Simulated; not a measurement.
# (SrO)3(MgS)1 [001] superlattice, started as rocksalt type: following an unstable mode

Wanted: the energy along a soft mode of (SrO)3(MgS)1 [001] superlattice, started as rocksalt type and the structure at the end.

Program: an electronic-structure code. Level of theory: DFT PBEsol, scalar-relativistic, plane waves, PAW. Results are calculated unless marked as measured.

The structure was built from a prototype and need not be the compound's stable phase.

## (1) The structure

The structure is tetragonal, space group P4/mmm (No. 123). Conventional cell: a = 3.595 Å, b = 3.595 Å, c = 10.762 Å, α = 90.00°, β = 90.00°, γ = 90.00°. Nearest to Mg lie 4 S at 2.54 Å. Nearest to O lie 5 Sr at 2.54 to 2.59 Å. O has 6 Sr at 2.54 Å nearest. Nearest to S lie 4 Mg at 2.54 Å and 2 Sr at 2.84 Å. Nearest to Sr lie 5 O at 2.54 Å and 1 S at 2.84 Å. Nearest to Sr lie 6 O at 2.54 to 2.59 Å. Farther neighbours and most contacts between anions are not listed.

## (2) Zone-centre response

The cell comes from relaxations at this level that are not shown. The zone centre is the only wavevector solved here; it holds the modes that light can see, as far as symmetry allows. The response to a homogeneous field gives the Born charges and the dielectric tensor, and its change with displacement the Raman tensors.

input.yaml reads:

```yaml
crystal:
  lattice:
    - [2.5420180968, 2.5420180968, 0.0]
    - [-2.5420180968, 2.5420180968, 0.0]
    - [0.0, 0.0, 10.7616019168]
  atoms:
    - { symbol: Mg, position: [0.5, 0.5, 0.75] }
    - { symbol: O, position: [0.5, 0.5, 0.0091390171] }
    - { symbol: O, position: [1.0, 0.0, 0.25] }
    - { symbol: O, position: [0.5, 0.5, 0.4908609829] }
    - { symbol: S, position: [1.0, 0.0, 0.75] }
    - { symbol: Sr, position: [0.0, 0.0, 0.0138986372] }
    - { symbol: Sr, position: [0.5, 0.5, 0.25] }
    - { symbol: Sr, position: [0.0, 0.0, 0.4861013628] }
kpoints:
  mp_grid: { grid: [8, 8, 2] }
hamiltonian:
  xc: pbesol
scf:
  occupations: { method: fixed }
output:
  eigenvalues: true
phonons:
  method: dfpt
  dielectric: true
  rigid_motions: translations
  raman: true
```

Command:

```sh
$ dft run input.yaml --threads 8 --pin off --max-ram 14336MiB --backend cpu --events-out ev --progress --plain --runs-dir out
```

Numbers of over 12 decimals in the logs are rounded to 6 here.

What it wrote:

```text
Engine: dft, x86_64-unknown-linux-gnu
Pseudopotentials: kind: paw
Pseudopotential: Mg, paw, valence charge 10, recommended cutoff 420 eV (normal), Mg.paw
Pseudopotential: O, paw, valence charge 6, recommended cutoff 420 eV (normal), O.paw
Pseudopotential: S, paw, valence charge 6, recommended cutoff 420 eV (normal), S.paw
Pseudopotential: Sr, paw, valence charge 10, recommended cutoff 420 eV (normal), Sr.paw
Functional definition: PBEsol
  exchange = pbesol_x
  correlation = pbesol_c
Crystal: 8 atoms, lattice volume = 139.080 Å³
Basis set: ecut = 420 eV, 2691 PW (Γ), exchange–correlation on 50×50×144 points (8 copies of the dense FFT grid, shifted against one another)
Bands: 40, of which v1, the nominal top of the filled ones, is band 32 counted from 1 (31 counted from 0)
Symmetry: 16 space group operations
k-points: 42 of 128 (irreducible under 2 space group operations, time reversal used)
Non-local potential: Mg, projectors of the file, l = 0: 3, l = 1: 2, l = 2: 1
Non-local potential: O, projectors of the file, l = 0: 2, l = 1: 2, l = 2: 1
Non-local potential: S, projectors of the file, l = 0: 2, l = 1: 2, l = 2: 2
Non-local potential: Sr, projectors of the file, l = 0: 3, l = 1: 2, l = 2: 2
PAW form: soft (Blöchl's): semilocal exchange-correlation on the pseudo side does not see the compensation charge
PAW frozen core: Mg, regenerated for the run's functional, and the local potential with it (the file was generated under x = pbe(κ = 0.804, μ = 0.219515), c = pbe(β = 0.066725))
PAW frozen core: O, regenerated for the run's functional, and the local potential with it (the file was generated under x = pbe(κ = 0.804, μ = 0.219515), c = pbe(β = 0.066725))
PAW frozen core: S, regenerated for the run's functional, and the local potential with it (the file was generated under x = pbe(κ = 0.804, μ = 0.219515), c = pbe(β = 0.066725))
PAW frozen core: Sr, regenerated for the run's functional, and the local potential with it (the file was generated under x = pbe(κ = 0.804, μ = 0.219515), c = pbe(β = 0.066725))
PAW one-centre angular grid: Mg, 110 points (default); XC on 64 Gauss nodes
PAW one-centre angular grid: O, 110 points (default); XC on 64 Gauss nodes
PAW one-centre angular grid: S, 110 points (default); XC on 64 Gauss nodes
PAW one-centre angular grid: Sr, 110 points (default); XC on 64 Gauss nodes
Initial density: superposition of atomic densities (neutral atoms: chi_scale 0, normalization atom), corrected by the library's trained network
Initial wavefunctions: pseudopotential atomic-orbital guess
Functional: x = pbesol(κ = 0.804, μ = 0.123457), c = pbesol(β = 0.046)
SCF iter   1: F=—  HF=-14967.727201 eV  |F-HF|=—  |Δ(HF+E_count)|=         —  Δρ=1.25e-2  dr2=2.08e-1  ethr=1.77e-3  ⟨swp⟩=5.9  Hψ=7427  notcnv=0  defer=196
preconditioner: auto → Resta (q_TF=auto, 2.397 Å⁻¹)  ε∞=3.6  [insulator: Δε(μ)=2.676 eV  Ē_g=13.751 eV  n_scr=28 (ndim 8)  ℏωp=22.3 eV  f_vac=0.000  ε∞_Penn≈3.6]
SCF iter   2: F=—  HF=-14967.687179 eV  |F-HF|=—  |Δ(HF+E_count)|=   4.00e-2  Δρ=5.50e-3  dr2=3.60e-2  ethr=3.26e-4  ⟨swp⟩=2.5  Hψ=2969  notcnv=0  defer=237
SCF iter   3: F=—  HF=-14967.679824 eV  |F-HF|=—  |Δ(HF+E_count)|=   7.35e-3  Δρ=1.18e-3  dr2=3.41e-3  ethr=5.62e-5  ⟨swp⟩=2.1  Hψ=2589  notcnv=0  defer=248
SCF iter   4: F=—  HF=-14967.679021 eV  |F-HF|=—  |Δ(HF+E_count)|=   8.03e-4  Δρ=4.97e-4  dr2=4.39e-4  ethr=5.33e-6  ⟨swp⟩=3.0  Hψ=2678  notcnv=0  defer=250
SCF iter   5: F=—  HF=-14967.678971 eV  |F-HF|=—  |Δ(HF+E_count)|=   5.00e-5  Δρ=3.48e-4  dr2=1.50e-4  ethr=6.86e-7  ⟨swp⟩=2.0  Hψ=2662  notcnv=0  defer=250
SCF iter   6: F=—  HF=-14967.678948 eV  |F-HF|=—  |Δ(HF+E_count)|=   2.28e-5  Δρ=5.43e-5  dr2=3.92e-6  ethr=2.34e-7  ⟨swp⟩=2.0  Hψ=2267  notcnv=0  defer=213
SCF iter   7: F=—  HF=-14967.678948 eV  |F-HF|=—  |Δ(HF+E_count)|=   5.60e-8  Δρ=1.19e-5  dr2=1.86e-7  ethr=6.13e-9  ⟨swp⟩=2.7  Hψ=2712  notcnv=0  defer=153
SCF iter   8: F=—  HF=-14967.678949 eV  |F-HF|=—  |Δ(HF+E_count)|=   1.18e-7  Δρ=2.25e-6  dr2=5.23e-9  ethr=2.90e-10  ⟨swp⟩=2.7  Hψ=2811  notcnv=0  defer=154
SCF iter   9: F=—  HF=-14967.678949 eV  |F-HF|=—  |Δ(HF+E_count)|=   3.28e-9  Δρ=3.78e-7  dr2=1.72e-10  ethr=8.17e-12  ⟨swp⟩=2.1  Hψ=2886  notcnv=0  defer=154
SCF iter  10: F=-14967.678949 eV  HF=-14967.678949 eV  |F-HF|=3.64e-12  |Δ(HF+E_count)|=  4.00e-11  Δρ=1.18e-7  dr2=1.74e-11  ethr=1.00e-12  ⟨swp⟩=17.8  Hψ=13893  notcnv=0
SCF 1 converged in 10 iterations: F = -14967.678949 eV  dr2 = 1.74e-11
  greatest PAW one-centre occupation: 1.000 electrons in one spin orbital (limit 2), on the Mg atom at site 0 (counted from 0), in its partial waves of l = 0
DFPT response loops at Γ: preconditioner auto → Resta (q_TF=auto, 2.397 Å⁻¹)  ε∞=4.7 (no band partly filled); β = 1.00, the filter's whole step (`scf.mixing.beta` (0.50) is not read by the response loops at its default; to damp them type it under 1.00, their step now; it binds the ground state too); Broyden in place of MSR1
── the response to a field inside a basis, on 12×12×4 k-points: an SCF that follows is theirs, and a resumed run solves both again ──
Bands: 33, of which v1, the nominal top of the filled ones, is band 32 counted from 1 (31 counted from 0)
k-points: 42 of 576
Initial density: handed on by an earlier stage of this run
Initial wavefunctions: pseudopotential atomic-orbital guess (no wavefunctions were taken with the density)
Eigensolver: Dense (42 Hₖ)
SCF iter   1: F=—  HF=-14967.576292 eV  |F-HF|=—  |Δ(HF+E_count)|=         —  Δρ=4.67e-4  dr2=8.15e-5  ethr=1.00e-1
preconditioner: auto → Resta (q_TF=auto, 2.397 Å⁻¹)  ε∞=4.3  [insulator: Δε(μ)=2.853 eV  Ē_g=12.246 eV  n_scr=28 (ndim 8)  ℏωp=22.3 eV  f_vac=0.000  ε∞_Penn≈4.3]
SCF iter   2: F=—  HF=-14967.576320 eV  |F-HF|=—  |Δ(HF+E_count)|=   2.73e-5  Δρ=2.35e-4  dr2=3.03e-5  ethr=1.27e-7
SCF iter   3: F=—  HF=-14967.576329 eV  |F-HF|=—  |Δ(HF+E_count)|=   9.50e-6  Δρ=1.23e-4  dr2=6.78e-6  ethr=4.73e-8
SCF iter   4: F=—  HF=-14967.576332 eV  |F-HF|=—  |Δ(HF+E_count)|=   2.63e-6  Δρ=1.28e-5  dr2=1.59e-7  ethr=1.06e-8
SCF iter   5: F=—  HF=-14967.576332 eV  |F-HF|=—  |Δ(HF+E_count)|=   6.95e-8  Δρ=1.05e-5  dr2=1.32e-7  ethr=2.48e-10
SCF iter   6: F=—  HF=-14967.576332 eV  |F-HF|=—  |Δ(HF+E_count)|=   1.63e-8  Δρ=1.27e-6  dr2=2.06e-9  ethr=2.06e-10
SCF iter   7: F=—  HF=-14967.576332 eV  |F-HF|=—  |Δ(HF+E_count)|=   1.83e-9  Δρ=3.30e-7  dr2=1.03e-10  ethr=3.22e-12
SCF iter   8: F=-14967.576332 eV  HF=-14967.576332 eV  |F-HF|=0.00e0  |Δ(HF+E_count)|=  1.16e-10  Δρ=3.79e-8  dr2=2.13e-12  ethr=1.00e-12
SCF 1 converged in 8 iterations: F = -14967.576332 eV  dr2 = 2.13e-12
[...]
ASR residual per site (eV/Å²): 1.48e-4 2.03e-5 8.34e-5 2.03e-5 8.64e-5 8.04e-5 1.18e-4 8.04e-5
  Γ frequencies (cm⁻¹): -201.10 0.00 0.00 0.00 78.00 78.00 89.72 89.72 115.20 115.20 138.71 160.97 229.29 229.29 239.62 244.46 244.46 248.35 248.35 288.40 288.40 295.35 333.20 364.80
  ε∞ (high-frequency dielectric tensor):
        4.288679     0.000000     0.000000
        0.000000     4.288679     0.000000
        0.000000     0.000000     4.316955
  softest optical mode at Γ: -201.10 cm⁻¹; the repairs (sum rule, projections) moved no ω² at Γ by more than (2.87 cm⁻¹)²
  Born effective charges Z* (e; rows j = field, columns β = displacement):
    site 0:
         2.45196   -0.00000    0.00000
         0.00000    2.45196    0.00000
         0.00000    0.00000    1.82507
    site 1:
        -2.53708    0.00000    0.00000
         0.00000   -2.53708    0.00000
        -0.00000   -0.00000   -2.44739
    site 2:
        -2.47466   -0.00000    0.00000
         0.00000   -2.47466    0.00000
         0.00000    0.00000   -2.63656
    site 3:
        -2.53708    0.00000    0.00000
         0.00000   -2.53708    0.00000
         0.00000    0.00000   -2.44739
    site 4:
        -2.31125    0.00000    0.00000
        -0.00000   -2.31125    0.00000
         0.00000    0.00000   -1.58521
    site 5:
         2.46355   -0.00000    0.00000
         0.00000    2.46355   -0.00000
        -0.00000   -0.00000    2.33243
    site 6:
         2.48100   -0.00000    0.00000
         0.00000    2.48100    0.00000
         0.00000    0.00000    2.62663
    site 7:
         2.46355   -0.00000    0.00000
         0.00000    2.46355    0.00000
         0.00000    0.00000    2.33243
  Z* charge neutrality: 1.827e-2 e pre-enforcement
  solved inside a basis spanned on kpoints, on 12×12×4 k-points: ε∞ is read to err by 2.2e-2, Z* by 1.4e-2 e (field_mesh: kpoints solves on kpoints); Z* is corrected for what the basis lacks
  Raman tensors (in the event stream and the table raman_tensors.tsv): an entry may err by 2.0e-1 Å², one of the second-order susceptibility by 7.7e-19 pm/V (basis, points and sum rule); their sum over the sites missed zero by 1.110e-16 Å² ahead of its enforcement
  optical modes at Γ without the LO–TO term, one row a degenerate level:
      ω (cm⁻¹)  modes    IR ((D/Å)²/amu)  static Raman (Å⁴/amu)  depolarisation
       -201.10      1            19.3425                 0.0000               —
         78.00      2             0.0000                 0.2469           0.750
         89.72      2             1.7348                 0.0000               —
        115.20      2             0.8159                 0.0000               —
        138.71      1             0.0000                 1.1425           0.623
        160.97      1             0.6945                 0.0000               —
        229.29      2            47.1539                 0.0000               —
        239.62      1            10.6391                 0.0000               —
        244.46      2             0.0000                 0.5178           0.750
        248.35      2            13.6824                 0.0000               —
        288.40      2            20.1375                 0.0000               —
        295.35      1             1.9283                 0.0000               —
        333.20      1             0.0000                38.9824           0.249
        364.80      1             4.3457                 0.0000               —
  optical modes at Γ + LO–TO along q̂ = [1.0000, 0.0000, 0.0000]:
      ω (cm⁻¹)  modes    IR ((D/Å)²/amu)  static Raman (Å⁴/amu)  depolarisation
       -201.10      1            19.3425                 0.0000               —
         78.00      2             0.0000                 0.2469           0.750
         89.72      1             0.8674                 0.0000               —
         93.74      1             0.0481                 0.0000               —
        115.20      1             0.4079                 0.0000               —
        116.92      1             0.0302                 0.0000               —
        138.71      1             0.0000                 1.1425           0.623
        160.97      1             0.6945                 0.0000               —
        229.29      1            23.5770                 0.0000               —
        239.62      1            10.6391                 0.0000               —
        243.46      1             0.0453                 0.0000               —
        244.46      2             0.0000                 0.5178           0.750
        248.35      1             6.8412                 0.0000               —
        274.41      1             0.3188                 0.0000               —
        288.40      1            10.0687                 0.0000               —
        295.35      1             1.9283                 0.0000               —
        333.20      1             0.0000                38.9824           0.249
        364.80      1             4.3457                 0.0000               —
        459.40      1            41.3199                 0.0000               —
  optical modes at Γ + LO–TO along q̂ = [0.0000, 1.0000, 0.0000]:
      ω (cm⁻¹)  modes    IR ((D/Å)²/amu)  static Raman (Å⁴/amu)  depolarisation
       -201.10      1            19.3425                 0.0000               —
         78.00      2             0.0000                 0.2469           0.750
         89.72      1             0.8674                 0.0000               —
         93.74      1             0.0481                 0.0000               —
        115.20      1             0.4079                 0.0000               —
        116.92      1             0.0302                 0.0000               —
        138.71      1             0.0000                 1.1425           0.623
        160.97      1             0.6945                 0.0000               —
        229.29      1            23.5770                 0.0000               —
        239.62      1            10.6391                 0.0000               —
        243.46      1             0.0453                 0.0000               —
        244.46      2             0.0000                 0.5178           0.750
        248.35      1             6.8412                 0.0000               —
        274.41      1             0.3188                 0.0000               —
        288.40      1            10.0687                 0.0000               —
        295.35      1             1.9283                 0.0000               —
        333.20      1             0.0000                38.9824           0.249
        364.80      1             4.3457                 0.0000               —
        459.40      1            41.3199                 0.0000               —
  optical modes at Γ + LO–TO along q̂ = [0.0000, 0.0000, 1.0000]:
      ω (cm⁻¹)  modes    IR ((D/Å)²/amu)  static Raman (Å⁴/amu)  depolarisation
        -63.25      1             4.2548                 0.0000               —
         78.00      2             0.0000                 0.2469           0.750
         89.72      2             1.7348                 0.0000               —
        115.20      2             0.8159                 0.0000               —
        138.71      1             0.0000                 1.1425           0.623
        165.95      1             0.2841                 0.0000               —
        229.29      2            47.1539                 0.0000               —
        244.46      2             0.0000                 0.5178           0.750
        248.35      2            13.6824                 0.0000               —
        283.26      1             1.2587                 0.0000               —
        288.40      2            20.1375                 0.0000               —
        327.45      1             4.7724                 0.0000               —
        333.20      1             0.0000                38.9824           0.249
        428.32      1            26.3801                 0.0000               —
[key lines of the parts left out:]
SCF converged after 10 iterations
Free energy (F): -14967.678949 eV
Fermi energy:    7.399081 eV
```

Wall time 2.9 min (8 threads of Intel Xeon Platinum 8559C (Emerald Rapids), shared host); peak memory 3 GiB.

In the SCF lines HF is the Harris–Foulkes energy and dr2 the Hartree energy of the density residual, in eV; the loop may stop once dr2 is under the threshold and the program's other checks hold. Hψ counts applications of the Hamiltonian.

A gap read on the k-mesh alone can miss the band edges.

This step gave:

| Property | Result |
| --- | --- |
| gap on the k-mesh | 2.733 eV |
| volume per atom | 17.38 Å³ |
| sum-rule residual before enforcement | 1.48e-4 eV/Å² |
| miss of the charge sum rule | 0.01827 e |
| estimated error of the dielectric tensor | 0.02151 |
| estimated error of the Born charges | 0.01427 e |
| point group | 4/mmm |
| highest optical mode at the zone centre (no LO-TO term) | 364.8 cm⁻¹ |
| lowest optical zone-centre mode | -201.1 cm⁻¹ |
| mean high-frequency dielectric constant | 4.298 |
| largest Born charge (third of the trace) | 2.530 e |
| top of the zone-centre spectrum with the field | 459.4 cm⁻¹ |

Without the LO-TO term. Patterns of degenerate modes are one choice out of their space. The modes at Γ (shares of kinetic energy by element, %) (negative means imaginary):

| mode | frequency (cm⁻¹) | symmetry | Mg % | O % | S % | Sr % |
| --- | --- | --- | --- | --- | --- | --- |
| 1 | -201.1 | A2u | 63 | 37 | 0 | 0 |
| 2 | 0.0 | acoustic | 7 | 13 | 9 | 72 |
| 3 | 0.0 | acoustic | 7 | 13 | 9 | 72 |
| 4 | 0.0 | acoustic | 7 | 13 | 9 | 72 |
| 5 | 78.0 | Eg | 0 | 7 | 0 | 93 |
| 6 | 78.0 | Eg | 0 | 7 | 0 | 93 |
| 7 | 89.7 | Eu | 28 | 3 | 45 | 24 |
| 8 | 89.7 | Eu | 28 | 3 | 45 | 24 |
| 9 | 115.2 | Eu | 3 | 5 | 6 | 87 |
| 10 | 115.2 | Eu | 3 | 5 | 6 | 87 |
| 11 | 138.7 | A1g | 0 | 22 | 0 | 78 |
| 12 | 161.0 | A2u | 4 | 6 | 8 | 83 |
| 13 | 229.3 | Eu | 0 | 87 | 1 | 12 |
| 14 | 229.3 | Eu | 0 | 87 | 1 | 12 |
| 15 | 239.6 | A2u | 22 | 40 | 4 | 34 |
| 16 | 244.5 | Eg | 0 | 93 | 0 | 7 |
| 17 | 244.5 | Eg | 0 | 93 | 0 | 7 |
| 18 | 248.3 | Eu | 0 | 92 | 2 | 6 |
| 19 | 248.3 | Eu | 0 | 92 | 2 | 6 |
| 20 | 288.4 | Eu | 62 | 0 | 37 | 0 |
| 21 | 288.4 | Eu | 62 | 0 | 37 | 0 |
| 22 | 295.4 | A2u | 3 | 26 | 66 | 5 |
| 23 | 333.2 | A1g | 0 | 78 | 0 | 22 |
| 24 | 364.8 | A2u | 2 | 78 | 14 | 7 |

Displacements in mode 1 (-201.1 cm⁻¹), the largest set to 1:
```
Mg1  0.00  0.00  1.00
O2   0.00  0.00 -0.65
O3   0.00  0.00 -0.24
O4   0.00  0.00 -0.65
S5   0.00  0.00 -0.03
Sr6  0.00  0.00 -0.01
Sr7  0.00  0.00  0.04
Sr8  0.00  0.00 -0.01
```

Displacements in mode 5 (78.0 cm⁻¹), the largest set to 1:
```
Mg1  0.00  0.00  0.00
O2  -0.07  0.66  0.00
O3   0.00  0.00  0.00
O4   0.07 -0.66  0.00
S5   0.00  0.00  0.00
Sr6 -0.11  1.00  0.00
Sr7  0.00  0.00  0.00
Sr8  0.11 -1.00  0.00
```

Before it was imposed, the acoustic sum rule was missed by 1.5e-4 eV/Å² and the charge sum rule by 0.018 e. Small misses are needed for a sound result but don't prove that mesh and cutoff are converged. The lowest optical mode is imaginary, 201.1i cm⁻¹, so the energy falls along it.

The log warns of the k mesh: “the force constants stand on the 8×8×2 k-mesh, whose period is 12.65 times the interband length at k = (0.0000, 0.0000, 0.0000), direct gap 3.007 eV, under 14: take them and everything formed from them as unconverged”.

(Part 1 of 3 ends here.)

[Logs are printed without paths, hosts, clocks, repeated set-up lines and the standing remarks that a program may print on its own settings, such as how far it seeks lower states.]

[Hosts, paths, dates, database ids (printed as entryN), source tags and the programs' standing remarks are cut or masked in the printed files.]
